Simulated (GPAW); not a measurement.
## Si/Rh(110): dipole along the normal against field, fitted and tested on a withheld row

System: Si/Rh(110), 5 Rh and 1 Si in the cell. Cell as run: a = 3.800, b = 2.687, c = 23.231 Å, angles 90.0, 90.0, 90.0°, 6 atoms. From the study “Si/Rh(110) in an electric field”.

Method: GPAW, PAW setups; slab in vacuum, relaxation; induced dipole against applied field (GPAW 26.7.0). Settings shared by all rows: cutoff 400 eV. The in-plane lattice was kept as typed, which isn't the functional's own and leaves some strain; spin-orbit coupling and temperature are left out.

The table, with one value held back:

| field (V/Å) | dipole along the normal (e·Å) |
| --- | --- |
| -0.2 | -0.1107 |
| -0.1 | -0.0563 |
| -0.05 | -0.0292 |
| 0 | ? |
| 0.05 | 0.0252 |
| 0.1 | 0.0523 |
| 0.2 | 0.1068 |
| 0.3 | 0.1614 |

Fit the rows given and predict the dipole along the normal at field = 0 V/Å.

**Law.** In a weak field the induced dipole is proportional to the field, so the points should lie on a straight line whose intercept is the permanent dipole. In symbols, p = c0 + c1 F, with dipole along the normal in e·Å.

**Fit.** Least squares on 7 rows: the means are 0.0428571 for F and 0.0213571 for the value; the sums about the means are Sxx = 0.182143 and Sxy = 0.0990929. So c1 = Sxy/Sxx = 0.544039 and c0 = 0.0213571 − c1 × 0.0428571 = -0.0019588.

| field (V/Å) | computed | fit | computed − fit |
| --- | --- | --- | --- |
| -0.2 | -0.1107 | -0.11077 | 0.00007 |
| -0.1 | -0.0563 | -0.05636 | 0.00006 |
| -0.05 | -0.0292 | -0.02916 | -0.00004 |
| 0.05 | 0.0252 | 0.02524 | -0.00004 |
| 0.1 | 0.0523 | 0.05245 | -0.00015 |
| 0.2 | 0.1068 | 0.10685 | -0.00005 |
| 0.3 | 0.1614 | 0.16125 | 0.00015 |

The slope, 0.544 e Å²/V, is the response of the cell; times 14.40 eV Å it is a polarisability volume α of 7.83 Å³. Over the cell's area of 10.21 Å², 4πα/A = 9.64 Å, which in a slab model is d (1 − 1/ε).

**Prediction.** At field = 0 V/Å the law predicts -0.00196 e·Å. The computed value is -0.0020 e·Å, within one unit of its last digit of the prediction. The row lies between fitted rows, so this is an interpolation. The miss is of the size of the rounding of the printed values.

Wall times in the study that this comes from, which may hold more runs than are used here (GPAW, whole script, PBE, SiRh5, 6 atoms, k-mesh 8×12, cutoff 400 eV): 8 runs, 7.7 to 14 min each, on 1 thread of Arm Neoverse V1, shared host.

[Hosts, paths, dates, database ids (printed as entryN), source tags and the programs' standing remarks are cut or masked in the printed files.]
